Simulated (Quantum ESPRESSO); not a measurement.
# In7GaP8 (In on 88 % of the Ga sites, one arrangement): unfolded bands, part 4 of 5

Wanted: the spectral function A(k,E) of In7GaP8 (In on 88 % of the Ga sites, one arrangement) along the parent's path. Spin–orbit coupling is left out of the bands unless a step names it.

Quantum ESPRESSO 7.5; DFT, LDA, plane waves, ultrasoft GBRV pseudopotentials, scalar-relativistic.

So far, gap on the k-mesh (eV): step 2 (relaxation) 0.441; step 3 (self-consistent run) 0.441.

The structure was built from a prototype and need not be the compound's stable phase.

### Step 4. Projected DOS and spectra (continued)

Shapes are the site's partial DOS without matrix elements, which overweights lines from ligand s bands. Table of intensity by emission energy less the core level's binding energy, zero at the valence-band maximum; read off at these points; values in % of the unpolarised maximum:

```
emission energy less the core level's binding energy (eV)  Ga K-beta valence  Ga L3-N1  P K-beta  P L2,3
                                                   -16.00               2.74      1.66     0.744    1.93
                                                   -15.50               3.23      2.01      1.03    2.99
                                                   -15.00               3.83      2.51      1.57    5.41
                                                   -14.50               4.48      3.18      2.41    9.68
                                                   -14.00               5.14      3.89      2.78    9.50
                                                   -13.50               5.90      4.79      2.14    6.19
                                                   -13.00               7.00      6.39      1.58    5.53
                                                   -12.50               8.71      9.39      1.40    6.94
                                                   -12.00               11.3      15.0      1.50    11.5
                                                   -11.50               15.3      24.2      1.89    22.8
                                                   -11.00               20.6      33.3      2.55    39.1
                                                   -10.50               26.9      37.2      3.25    59.4
                                                   -10.40               28.1      37.3      3.37    64.1
                                                   -10.00               32.0      35.2      3.67    86.5
                                                    -9.70               33.3      31.2      3.66    98.7
                                                    -9.60               33.3      29.5      3.60    99.9
                                                    -9.50               33.1      27.8      3.51    99.3
                                                    -9.00               29.2      19.6      3.04    59.7
                                                    -8.50               23.4      15.3      2.98    21.7
                                                    -8.00               19.2      15.4      3.53    10.4
                                                    -7.50               17.4      20.2      4.81    6.33
                                                    -7.00               17.9      33.9      7.66    4.57
                                                    -6.50               20.8      67.6      15.0    4.35
                                                    -6.00               25.6      99.9      30.7    6.99
                                                    -5.50               31.1      71.7      40.9    10.4
                                                    -5.00               36.1      44.6      33.9    10.4
                                                    -4.50               43.0      31.5      28.2    9.43
                                                    -4.00               54.8      24.4      29.3    8.03
                                                    -3.50               72.6      20.4      45.1    5.99
                                                    -3.00               90.6      18.8      70.1    8.00
                                                    -2.50               99.8      14.5      84.8    5.21
                                                    -2.40               99.9      13.9      87.2    4.07
                                                    -2.00               93.8      12.7      98.2    4.44
                                                    -1.80               87.6      11.7     100.0    5.17
                                                    -1.50               76.2      9.87      97.2    5.39
                                                    -1.00               56.0      6.38      83.9    1.97
                                                    -0.50               38.5      3.89      50.3   0.645
                                                     0.00               25.9      2.68      24.5   0.508
                                                     0.50               17.9      2.07      9.74   0.406
                                                     1.00               13.0      1.69      5.57   0.354
```

Window up to 4.4 eV. Shell moments, by row:

```
element  shell  occupied states an atom  centre of occupied part (eV)  rms width of occupied part (eV)  centre up to the window's top (eV)  rms width up to the window's top (eV)
     In     4d                    9.976                        -13.98                           0.9912                              -13.96                                  1.151
     In     5s                    1.017                         -6.24                            2.619                              -2.468                                  4.934
     In     5p                    1.702                        -3.945                            3.251                             -0.8621                                  4.381
     Ga     4p                    1.833                        -4.399                            3.227                              -1.343                                  4.481
     Ga     3d                    9.994                        -14.63                           0.6448                              -14.62                                 0.7407
     Ga     4s                    1.059                        -7.038                             2.63                               -3.34                                   5.16
      P     3s                    1.513                        -9.471                            2.386                              -7.551                                  4.943
      P     3p                    3.735                        -2.972                            2.329                              -1.776                                  3.233
```

Recipe: projected DOS times atomic cross section and asymmetry factor (unpolarised light, 54.7° from the beam), occupied states only, a Lorentzian width of 0.2 eV growing by 0.08 eV per eV of binding energy, and a resolution of 0.15 eV. Curves are cut 10 eV under the photon energy, above any shell that the free atom's threshold puts out of reach, or at the lower edge of the window: 11.2 eV at 21.2 eV, 16.5 eV at 150 eV, 16.5 eV at 1486.7 eV, 16.5 eV at 5950 eV and 16.5 eV at 8047.8 eV. Matrix elements of the solid and inelastic losses aren't modelled, nor non-dipole terms, which matter above 3 keV.

Share of each shell in the spectrum's area (%), by photon energy:

```
shell  21.2 eV  150 eV  1486.7 eV  5950 eV  8047.8 eV
In 4d      0.0    23.9       85.7     77.0       71.3
In 5s      0.3     1.1        1.4      7.0       10.3
In 5p     24.6     0.6        1.1      3.6        4.5
Ga 4p      3.6     0.1        0.2      0.3        0.3
Ga 3d      0.0    53.3        5.8      2.1        1.6
 P 3s      4.6     6.1        3.6      8.0        9.7
 P 3p     66.7    14.7        1.9      1.2        1.1
```

Cross sections used, in Mb an electron:

```
shell  21.2 eV  150 eV  1486.7 eV  5950 eV  8047.8 eV
In 4d        -   0.037     0.0031   4.1e-5     1.4e-5
In 5s   0.0079   0.016     5.0e-4   3.6e-5     1.9e-5
In 5p     0.37  0.0050     2.4e-4   1.1e-5     4.9e-6
Ga 4p     0.35  0.0076     2.1e-4   5.0e-6     1.9e-6
Ga 3d        -    0.57     0.0015   7.6e-6     2.2e-6
 P 3s    0.075   0.054     7.5e-4   2.4e-5     1.1e-5
 P 3p     0.40   0.052     1.6e-4   1.5e-6     4.8e-7
```

### Step 5. Unfolding onto the small cell

The bands are solved at chosen points on the fixed potential, and their plane-wave coefficients give each state's weight in the small cell's zone.

File bands.in:

```
&control
  calculation = 'bands'
  prefix = 'pes'
  outdir = './tmp'
  pseudo_dir = './pp'
  verbosity = 'high'
/
&system
  ibrav = 0
  nat = 16
  ntyp = 3
  ecutwfc = 40.0
  ecutrho = 200.0
  occupations = 'smearing'
  nbnd = 95
  smearing = 'fd'
  degauss = 0.00147
/
&electrons
  conv_thr = 9.6e-08
  mixing_beta = 0.5
  electron_maxstep = 120
  diago_full_acc = .true.
/
ATOMIC_SPECIES
In 114.8180 in_lda_v1.4.uspp.F.UPF
Ga 69.7230 ga_lda_v1.4.uspp.F.UPF
P 30.9738 p_lda_v1.5.uspp.F.UPF
CELL_PARAMETERS angstrom
 0.000000000 5.816751920 5.816751920
 5.816751920 0.000000000 5.816751920
 5.816751920 5.816751920 0.000000000
ATOMIC_POSITIONS crystal
In 0.000226210 -0.000226210 0.000226210
In 0.000226210 -0.000226210 0.499773790
Ga 0.000000000 0.500000000 -0.000000000
In 0.000226210 0.500226210 0.499773790
In 0.499773790 -0.000226210 0.000226210
In 0.500000000 0.000000000 0.500000000
In 0.499773790 0.500226210 0.000226210
In 0.499773790 0.500226210 0.499773790
P 0.119829780 0.140510650 0.119829780
P 0.125204310 0.124931900 0.624931900
P 0.119829780 0.619829780 0.119829780
P 0.119829780 0.619829780 0.640510650
P 0.624931900 0.124931900 0.125204310
P 0.624931900 0.124931900 0.624931900
P 0.640510650 0.619829780 0.119829780
P 0.624931900 0.625204310 0.624931900
K_POINTS crystal
34
 0.00000000 0.00000000 0.00000000 1
 -0.10000000 -0.10000000 -0.10000000 1
 -0.20000000 -0.20000000 -0.20000000 1
 -0.30000000 -0.30000000 -0.30000000 1
 -0.40000000 -0.40000000 -0.40000000 1
 0.50000000 0.50000000 0.50000000 1
 ! [... 26 more points ...]
 0.12500000 0.12500000 0.25000000 1
 0.06250000 0.06250000 0.12500000 1
```

The run is started by

```sh
> OMP_NUM_THREADS=1 mpirun -n 8 pw.x -nk 8 -in bands.in > bands.out
```

Log:

```text
[banner, memory and clock lines left out]
Program PWSCF v.7.5 starts

          URL

     Atomic positions and unit cell read from directory:
     ./tmp/pes.save/

     Message from routine setup:
     using ibrav=0 with symmetry is DISCOURAGED, use correct ibrav instead

     G-vector sticks info

     bravais-lattice index     =            0
     lattice parameter (alat)  =      15.5451  a.u.
     unit-cell volume          =    2656.2456 (a.u.)^3
     number of atoms/cell      =           16
     number of atomic types    =            3
     number of electrons       =       150.00
     number of Kohn-Sham states=           95
     kinetic-energy cutoff     =      40.0000  Ry
     charge density cutoff     =     200.0000  Ry
     Exchange-correlation=  SLA  PZ   NOGX NOGC
                           (   1   1   0   0   0   0   0)

     celldm(1)=  15.545132  celldm(2)=   0.000000  celldm(3)=   0.000000
     celldm(4)=   0.000000  celldm(5)=   0.000000  celldm(6)=   0.000000

     crystal axes: (cart. coord. in units of alat)
               a(1) = (   0.000000   0.707107   0.707107 )
               a(2) = (   0.707107   0.000000   0.707107 )
               a(3) = (   0.707107   0.707107   0.000000 )

     reciprocal axes: (cart. coord. in units 2 pi/alat)
               b(1) = ( -0.707107  0.707107  0.707107 )
               b(2) = (  0.707107 -0.707107  0.707107 )
               b(3) = (  0.707107  0.707107 -0.707107 )

     PseudoPot. # 1 for In read from file:
     ./pp/in_lda_v1.4.uspp.F.UPF
     Pseudo is Ultrasoft + core correction, Zval = 13.0
     Generated by new atomic code, or converted to UPF format
     Using radial grid of  889 points,  6 beta functions with:
                l(1) =   0
                l(2) =   0
                l(3) =   1
                l(4) =   1
                l(5) =   2
                l(6) =   2
     Q(r) pseudized with  6 coefficients,  rinner =    1.400   1.400   1.400
                                                       1.400   1.400

     PseudoPot. # 2 for Ga read from file:
     ./pp/ga_lda_v1.4.uspp.F.UPF
     Pseudo is Ultrasoft + core correction, Zval = 19.0
     Generated by new atomic code, or converted to UPF format
     Using radial grid of  871 points,  6 beta functions with:
                l(1) =   0
                l(2) =   0
                l(3) =   1
                l(4) =   1
[...]
Q(r) pseudized with  8 coefficients,  rinner =    1.250   1.250   1.250
                                                       1.250   1.250

     PseudoPot. # 3 for P  read from file:
     ./pp/p_lda_v1.5.uspp.F.UPF
     Pseudo is Ultrasoft + core correction, Zval =  5.0
     Generated by new atomic code, or converted to UPF format
     Using radial grid of  903 points,  6 beta functions with:
[...]
l(2) =   0
                l(3) =   1
                l(4) =   1
                l(5) =   2
                l(6) =   2
     Q(r) pseudized with  8 coefficients,  rinner =    1.300   1.300   1.300
                                                       1.300   1.300

     atomic species   valence    mass     pseudopotential
     In               13.00   114.81800     In( 1.00)
     Ga               19.00    69.72300     Ga( 1.00)
     P                 5.00    30.97380     P ( 1.00)

     24 Sym. Ops. (no inversion) found (20 have fractional translation)

                                    s                        frac. trans.

      isym =  1     identity

 cryst.   s( 1) = (     1          0          0      )
                  (     0          1          0      )
                  (     0          0          1      )

 cart.    s( 1) = (  1.0000000 -0.0000000  0.0000000 )
                  ( -0.0000000  1.0000000  0.0000000 )
                  ( -0.0000000  0.0000000  1.0000000 )

      isym =  2     180 deg rotation - cart. axis [0,0,1]

 cryst.   s( 2) = (     0          1         -1      )    f =(  0.5000000 )
                  (     1          0         -1      )       (  0.5000000 )
                  (     0          0         -1      )       ( -0.5000000 )

 cart.    s( 2) = ( -1.0000000  0.0000000  0.0000000 )    f =(  0.0000000 )
                  (  0.0000000 -1.0000000  0.0000000 )       (  0.0000000 )
                  (  0.0000000 -0.0000000  1.0000000 )       (  0.7071068 )

      isym =  3     180 deg rotation - cart. axis [0,1,0]

 cryst.   s( 3) = (     0         -1          1      )
                  (     0         -1          0      )
                  (     1         -1          0      )

 cart.    s( 3) = ( -1.0000000 -0.0000000 -0.0000000 )
                  (  0.0000000  1.0000000 -0.0000000 )
                  (  0.0000000  0.0000000 -1.0000000 )

      isym =  4     180 deg rotation - cart. axis [1,0,0]

 cryst.   s( 4) = (    -1          0          0      )    f =( -0.5000000 )
                  (    -1          0          1      )       (  0.5000000 )
                  (    -1          1          0      )       (  0.5000000 )

 cart.    s( 4) = (  1.0000000  0.0000000 -0.0000000 )    f =(  0.7071068 )
                  ( -0.0000000 -1.0000000 -0.0000000 )       (  0.0000000 )
                  ( -0.0000000 -0.0000000 -1.0000000 )       (  0.0000000 )

      isym =  5     120 deg rotation - cart. axis [-1,-1,-1]

[...]
Dynamical RAM for          nlocal pot:      49.87 MB

     Dynamical RAM for                qrad:       3.41 MB

     Dynamical RAM for          rho,v,vnew:      14.35 MB

     Dynamical RAM for           G-vectors:       7.95 MB

     Dynamical RAM for          h,s,v(r/c):       1.65 MB

     Dynamical RAM for          <psi|beta>:       0.42 MB

     Dynamical RAM for                 psi:      32.90 MB

     Dynamical RAM for                hpsi:      32.90 MB

     Dynamical RAM for                spsi:      32.90 MB

     Dynamical RAM for      wfcinit/wfcrot:      33.11 MB

     Dynamical RAM for           addusdens:      48.62 MB

     The potential is recalculated from file :
     ./tmp/pes.save/charge-density

     Starting wfcs are  107 randomized atomic wfcs

     Band Structure Calculation
     Davidson diagonalization with overlap

     Computing kpt #:     1  of     5 on this pool

     Computing kpt #:     2  of     5 on this pool

     Computing kpt #:     3  of     5 on this pool

     Computing kpt #:     4  of     5 on this pool

     Computing kpt #:     5  of     5 on this pool

     ethr =  6.40E-11,  avg # of iterations = 85.5

     End of band structure calculation

          k = 0.0000 0.0000 0.0000 ( 11311 PWs)   bands (ev):

   -87.0282 -87.0282 -87.0282  -7.9189  -7.9189  -7.9189  -7.8345  -7.8345
    -7.5443  -7.5443  -7.5443  -7.4979  -7.4299  -7.4299  -7.4299  -7.3523
    -7.3523  -7.3523  -7.3251  -7.3251  -7.3251  -7.3146  -7.3146  -7.2739
    -7.2739  -7.2739  -7.2705  -7.2532  -7.2532  -7.2532  -7.2420  -7.2420
    -7.2024  -7.2024  -7.2010  -7.2010  -7.2010  -7.1883  -7.1883  -7.1883
    -7.1647  -7.1596  -7.1596  -4.8810  -3.1391  -3.0741  -3.0741  -3.0741
    -2.3831  -2.3831  -2.3831   0.4052   0.8888   0.8888   0.8888   0.9022
     0.9187   0.9187   4.3219   4.3219   4.3219   4.4381   4.4381   4.4381
     5.6592   5.6592   5.6592   5.8298   5.8298   5.8298   5.8879   5.8879
     6.7899   6.7899   6.7899   7.2314   7.9562   8.1207   8.1207   8.1207
[...]
10.7035  11.3752  11.3752  11.4447  11.4447  11.4447  11.6046

          k =-0.0707-0.0707-0.0707 ( 11362 PWs)   bands (ev):

[...]
10.7558  11.3344  11.3344  11.3444  11.5092  11.5092  11.5769

          k =-0.1414-0.1414-0.1414 ( 11344 PWs)   bands (ev):

[...]
10.8973  11.1419  11.1704  11.1704  11.5369  11.5369  11.7949

          k =-0.2121-0.2121-0.2121 ( 11396 PWs)   bands (ev):

[...]
11.0617  11.0923  11.1072  11.1072  11.5530  11.5530  12.2006

          k =-0.2828-0.2828-0.2828 ( 11393 PWs)   bands (ev):

[...]
11.1767  11.2893  11.2893  11.4141  11.5520  11.5520  12.5358

          k = 0.3536 0.3536 0.3536 ( 11348 PWs)   bands (ev):

[...]
11.1935  11.3834  11.3834  11.5373  11.5373  11.6758  12.1920

          k = 0.2828 0.2828 0.2828 ( 11393 PWs)   bands (ev):

[...]
11.1767  11.2893  11.2893  11.4141  11.5520  11.5520  12.5358

          k = 0.2121 0.2121 0.2121 ( 11396 PWs)   bands (ev):

[...]
11.0617  11.0923  11.1072  11.1072  11.5530  11.5530  12.2006

          k = 0.1414 0.1414 0.1414 ( 11344 PWs)   bands (ev):

[...]
10.8973  11.1419  11.1704  11.1704  11.5369  11.5369  11.7949

          k = 0.0707 0.0707 0.0707 ( 11362 PWs)   bands (ev):

[...]
10.7558  11.3344  11.3344  11.3444  11.5092  11.5092  11.5769

          k = 0.0000 0.1414-0.0000 ( 11342 PWs)   bands (ev):

[...]
k = 0.0000 0.2828-0.0000 ( 11350 PWs)   bands (ev):

[...]
k =-0.0000 0.4243 0.0000 ( 11322 PWs)   bands (ev):

[...]
k = 0.0000 0.5657-0.0000 ( 11342 PWs)   bands (ev):

[...]
k = 0.0000 0.7071 0.0000 ( 11358 PWs)   bands (ev):

[...]
k =-0.0000-0.5657 0.0000 ( 11342 PWs)   bands (ev):

[...]
k = 0.0000-0.4243-0.0000 ( 11322 PWs)   bands (ev):

[...]
k =-0.0000-0.2828 0.0000 ( 11350 PWs)   bands (ev):

[...]
k =-0.0000-0.1414 0.0000 ( 11342 PWs)   bands (ev):

[...]
k = 0.0884 0.0000 0.0884 ( 11357 PWs)   bands (ev):

[...]
k = 0.1768 0.0000 0.1768 ( 11367 PWs)   bands (ev):

[...]
k = 0.2652-0.0000 0.2652 ( 11352 PWs)   bands (ev):

[...]
k = 0.3536 0.0000 0.3536 ( 11362 PWs)   bands (ev):

[...]
k = 0.2652 0.2652-0.7071 ( 11314 PWs)   bands (ev):

[...]
k = 0.1768 0.1768-0.7071 ( 11336 PWs)   bands (ev):

[...]
k = 0.0884 0.0884-0.7071 ( 11334 PWs)   bands (ev):

[...]
k = 0.0000 0.0000 0.7071 ( 11358 PWs)   bands (ev):

[...]
k =-0.0884-0.0884 0.7071 ( 11334 PWs)   bands (ev):

[...]
k =-0.1768-0.1768 0.7071 ( 11336 PWs)   bands (ev):

[...]
k =-0.2652-0.2652 0.7071 ( 11314 PWs)   bands (ev):

[...]
10.9520  11.0515  11.3894  11.6941  11.7257  11.9819  11.9985

          k = 0.3536 0.3536 0.0000 ( 11362 PWs)   bands (ev):

[...]
10.9364  11.0241  11.0992  11.1585  11.7975  12.1992  12.2826

          k = 0.2652 0.2652 0.0000 ( 11352 PWs)   bands (ev):

[...]
10.9397  10.9842  11.1074  11.2181  11.5198  11.9100  11.9836

          k = 0.1768 0.1768 0.0000 ( 11367 PWs)   bands (ev):

[...]
11.0713  11.1189  11.1510  11.2753  11.3939  11.6727  11.7365

          k = 0.0884 0.0884 0.0000 ( 11357 PWs)   bands (ev):

[...]
-2.4292  -2.4264  -2.3773   0.4516   0.9041   0.9135   0.9471   0.9859
     0.9868   0.9900   4.2226   4.3086   4.3217   4.3866   4.4275   4.4460
     5.4406   5.6035   5.6099   5.6446   5.7465   5.7912   5.8424   5.8455
     6.3032   6.7119   6.7786   7.6278   8.1137   8.2164   8.3053   8.3228
     8.4815   8.5130   8.5216   8.8878   8.9271   9.0728  10.6793  10.7328
    10.8097  11.3179  11.3407  11.3676  11.5094  11.5108  11.5398

     XML data file, pseudopotentials, collected wavefunctions

                                        0.00s GPU  (     409 calls)
```

Elapsed: 4.3 min, on 8 MPI ranks of Arm Neoverse V2, shared host; 34 min of CPU time.

(Continued in part 5 of 5.)

[Logs are printed without paths, hosts, clocks, repeated set-up lines and the standing remarks that a program may print on its own settings, such as how far it seeks lower states.]

[Hosts, paths, dates, database ids (printed as entryN), source tags and the programs' standing remarks are cut or masked in the printed files.]

[Maps of the electrostatic potential energy from the unnamed code leave out the sawtooth potential of an applied field or a dipole correction, so their vacuum need not be flat; work functions include it.]
